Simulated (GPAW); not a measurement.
# Quasiparticle gap of MoSeS (2H monolayer (Janus)) in GPAW, part 2 of 2

How does a plane-wave GW calculation on MoSeS (2H monolayer (Janus)) run from the first input to the gap?

GPAW 26.7.0; PBE and many-body steps on it, plane waves. Known limits of the many-body steps: not at the basis limit; no spin-orbit coupling.

So far. Step 4 (Bands along the symmetry lines): The gap is 1.556 eV, as in the run before at this level. Step 5 (Empty states on the mesh, 12×12×1 mesh, 311 bands): On this mesh the gap is 1.556 eV.

### 6. Screening and self-energy, 12×12×1 mesh, 139 bands, screening to 60 eV

Now the one-shot GW correction: screening in the RPA, then the self-energy of the levels asked for.

This step: G0W0 on PBE, plane waves, PAW.

run.py reads:

```python
import json
import numpy as np
from gpaw.mpi import world
from gpaw.response.g0w0 import G0W0

gw = G0W0('full.gpw',
    filename='gw',
    kpts=[0, 9],
    bands=(11, 15),
    ecut=60,
    nbands=139,
    truncation='2D',
    integrate_gamma='sphere',
    q0_correction=True,
    frequencies={'type': 'nonlinear', 'domega0': 0.15, 'omega2': 15.0},
    eta=0.1,
    nblocksmax=True)
gw.calculate()
res = {mode: {k: v for k, v in r.items() if k != 'sigma_eskwn'}
       for mode, r in gw.all_results.items()}

if world.rank == 0:
    with open('result.json', 'w') as f:
        json.dump(res, f, default=lambda x: x.tolist())
```

Launch:

```sh
$ mpirun -n 16 gpaw python run.py
```

Numbers of over 12 decimals in the logs are rounded to 6 here.

Output:

```text
Using integrator: PointIntegrator
NonLinearFrequencyDescriptor(from 0.000 to 118.739 eV, 186 points)
Nonperiodic BCs:  [False False  True]
Using integrator: PointIntegrator
NonLinearFrequencyDescriptor(from 0.000 to 118.739 eV, 186 points)
Nonperiodic BCs:  [False False  True]
Applying analytical 2D correction to W:
    Evaluating Gamma point contribution to W on a 15x15x1 grid
  ___  _ _ _
 |   || | | |
 | | || | | |
 |__ ||_____|
 |___|

BZ k-points: Symmetries present (total): 6

  [... matrices ...]
144 k-points: 12 x 12 x 1 Monkhorst-Pack grid + [1/24,1/24,0.000000]
19 k-points in the irreducible part of the Brillouin zone
       k-points in crystal coordinates                weights
   0:    -0.00000000   -0.00000000    0.00000000          1/144
   1:     0.08333333   -0.00000000    0.00000000          6/144
   2:     0.16666667   -0.08333333    0.00000000          6/144
   3:     0.16666667   -0.00000000    0.00000000          6/144
   4:     0.25000000   -0.08333333    0.00000000         12/144
   5:     0.25000000   -0.00000000    0.00000000          6/144
   6:     0.33333333   -0.16666667    0.00000000          6/144
   7:     0.33333333   -0.08333333    0.00000000         12/144
   8:     0.33333333   -0.00000000    0.00000000          6/144
   9:     0.33333333    0.33333333    0.00000000          2/144
          ...
  18:     0.50000000    0.50000000    0.00000000          3/144

Distributing spins, k-points and bands (1 x 2 x 4) over 2 processes
Number of blocks: 8

Quasi particle states:
k-points (IBZ indices): [0, 9]
Band range: (11, 15)
  [... matrices ...]
Computational parameters:
Plane wave cut-off: 60 eV
Number of bands: 139
Coulomb cutoff: 2D
Broadening: 0.1 eV

fxc modes: GW
Kernel: RPA
Using full-frequency real axis integration
Summing all q:

Calculating screened Coulomb potential
2D Coulomb truncation
NonLinearFrequencyDescriptor(from 0.000 to 118.739 eV, 186 points)
Removing empty qpoint cache files...

Calculating chi0 body with:
    Ground state adapter containing:
    Number of spins: 1
    Number of kpoints: 144
    Number of irreducible kpoints: 19
    Number of completely occupied states: 13
    Number of partially occupied states: 13
    Occupied states memory: 3.65625 M / cpu

    Linear response parametrization:
    q_c: [-2.0816681711721685e-17, -2.0816681711721685e-17, 0.0]
    Number of frequency points: 186
    Planewave cutoff: 60.0
    Number of bands: 139
    Number of planewaves: 139
    Broadening (eta): 0.1
    comm.size: 16
    kncomm.size: 2
    blockcomm.size: 8

    Memory estimate of potentially large arrays:
        chi0_wGG: 6.854450 M / cpu
Integrating chi0 body.

Symmetries of q_c:
    Direct symmetries (Uq -> q): 6
    Indirect symmetries (TUq -> q): 6
In total 12 allowed symmetries.

  [... matrices ...]
19 groups of equivalent kpoints. 86.805556% reduction.

Integral kind: spectral function
Integrating chi0 head and wings.

Symmetries of q_c:
    Direct symmetries (Uq -> q): 6
    Indirect symmetries (TUq -> q): 6
In total 12 allowed symmetries.

  [... matrices ...]
19 groups of equivalent kpoints. 86.805556% reduction.

Integral kind: spectral function wings

Calculating chi0 body with:
    Ground state adapter containing:
    Number of spins: 1
    Number of kpoints: 144
    Number of irreducible kpoints: 19
    Number of completely occupied states: 13
    Number of partially occupied states: 13
[... the further q-points ...]

Results:
f:      Occupation numbers
eps:     KS-eigenvalues [eV]
vxc:     KS vxc [eV]
exx:     Exact exchange [eV]
sigma:   Self-energies [eV]
dsigma:  Self-energy derivatives
Z:       Renormalization factors
qp:      QP-energies [eV]

k-point 0 (0): (-0.000, -0.000, 0.000)                GW
band       f     eps     vxc     exx   sigma  dsigma       Z      qp
                                                                   GW
  11   1.000  -1.078 -18.738 -20.037   1.635  -0.383   0.723  -0.835
  12   1.000   0.087 -17.568 -18.501   1.206  -0.385   0.722   0.284
  13   0.000   2.894 -18.496 -13.827  -3.171  -0.389   0.720   3.973
  14   0.000   2.894 -18.496 -13.827  -3.171  -0.389   0.720   3.973

k-point 1 (9): (0.333, 0.333, 0.000)                GW
band       f     eps     vxc     exx   sigma  dsigma       Z      qp
                                                                   GW
  11   1.000  -1.975 -16.807 -19.620   2.682  -0.450   0.690  -2.066
  12   1.000   0.091 -18.744 -19.007   0.778  -0.380   0.724   0.464
  13   0.000   1.646 -20.466 -16.171  -2.563  -0.377   0.726   2.904
  14   0.000   2.924 -18.027 -13.037  -3.421  -0.375   0.727   4.065
```

It took 1.8 min on 16 MPI ranks of Arm Neoverse V2, shared host; peak memory 6.9 GiB; 27 min of CPU time.

Numbers from this step:

```yaml
g0w0_gap_on_the_points_computed: 2.440 eV
least_direct_g0w0_gap_on_the_computed_points: 2.440 eV
z_at_the_valence_top: 0.7244
z_at_the_conduction_bottom: 0.7263
starting_gap_on_the_mesh: 1.556 eV
k_of_the_valence_top: 0.3333, 0.3333, 0
k_of_the_conduction_bottom: 0.3333, 0.3333, 0
```

The gap on the mesh goes from 1.56 eV to 2.44 eV, a correction of +0.88 eV.

Limits: finite bands, cutoff and mesh; no spin-orbit coupling. v1 is the top filled band, c1 the lowest empty one. The levels before and after the correction (eV, zero at the valence-band top of each column):

```
           conduction bottom  valence top
Kohn-Sham               1.56         0.00
     G0W0               2.44         0.00
```

```csv
,level,energy (eV)
Kohn-Sham,(0.333 0.333 0) v2,-2.066
Kohn-Sham,(0.333 0.333 0) v1,0.000
Kohn-Sham,(0.333 0.333 0) c1,1.556
Kohn-Sham,(0.333 0.333 0) c2,2.833
G0W0,(0.333 0.333 0) v2,-2.530
G0W0,(0.333 0.333 0) v1,0.000
G0W0,(0.333 0.333 0) c1,2.440
G0W0,(0.333 0.333 0) c2,3.601
```

### 7. Where the time went

Times are wall times on 16 MPI ranks of Arm Neoverse V2, shared host, good to a factor of about two.

```csv
step,time,share,memory (GiB)
relaxation,28 s,14 %,3.2
ground state,5.6 s,3 %,2.4
bands along the symmetry lines,5.1 s,2 %,2.8
empty states on the mesh,55 s,27 %,11
screening and self-energy,1.8 min,54 %,6.9
```

### 8. What came out

| Quantity | Value |
| --- | --- |
| PBE gap | 1.56 eV, direct |
| G0W0 gap on the mesh | 2.44 eV |
| GW settings | 12×12×1 mesh, 139 bands, screening to 60 eV, full frequency, Hilbert transform |
| known limits | not at the basis limit; no spin-orbit coupling |

In words: G0W0 moves the gap on the mesh from 1.56 eV to 2.44 eV (+0.88 eV), with Z of 0.72 and 0.73 at the edges. Only 2 of the mesh's irreducible points were corrected, so a valley elsewhere could overtake. The dearest step here is «screening and self-energy». Against experiment, by G0W0@PBE: the direct gap of 2.44 eV lies +0.69 eV from the measured 1.755 eV (exciton, 77 K, on SiO2/Si, 2021). An exciton line or allowed optical edge lies below the quasiparticle gap by the binding energy; a forbidden edge can push the onset above it. The computed sheet is free-standing; a substrate or cover screens it further and lowers both gap and binding, while the exciton line moves little. The calculation has static nuclei and no excitons; a measured gap holds zero-point and thermal motion, which mostly lowers it. Bands and cutoff are finite, so the gap is not at the basis limit. The miss can reach some tenths of an eV and take either sign; the mesh is an error of its own. These stock PAW sets were not made for GW; the filled d or f shell of Se lies in the frozen core, which bears on start and correction. In the G0W0 run levels were corrected at 2 k points alone, so a gap called «on the mesh» is the least over those, and an edge elsewhere would be missed. The many-body steps are scalar-relativistic: spin-orbit coupling is not in them.

[Paths, hosts, dates, memory and timing lines, banners, echoed tables and standing remarks are left out of the program output.]

[Logs are printed without paths, hosts, clocks, repeated set-up lines and the standing remarks that a program may print on its own settings, such as how far it seeks lower states.]

[Runs of the session that timed out or met a known fault of the program may be left out.]

[Hosts, paths, dates, database ids (printed as entryN), source tags and the programs' standing remarks are cut or masked in the printed files.]
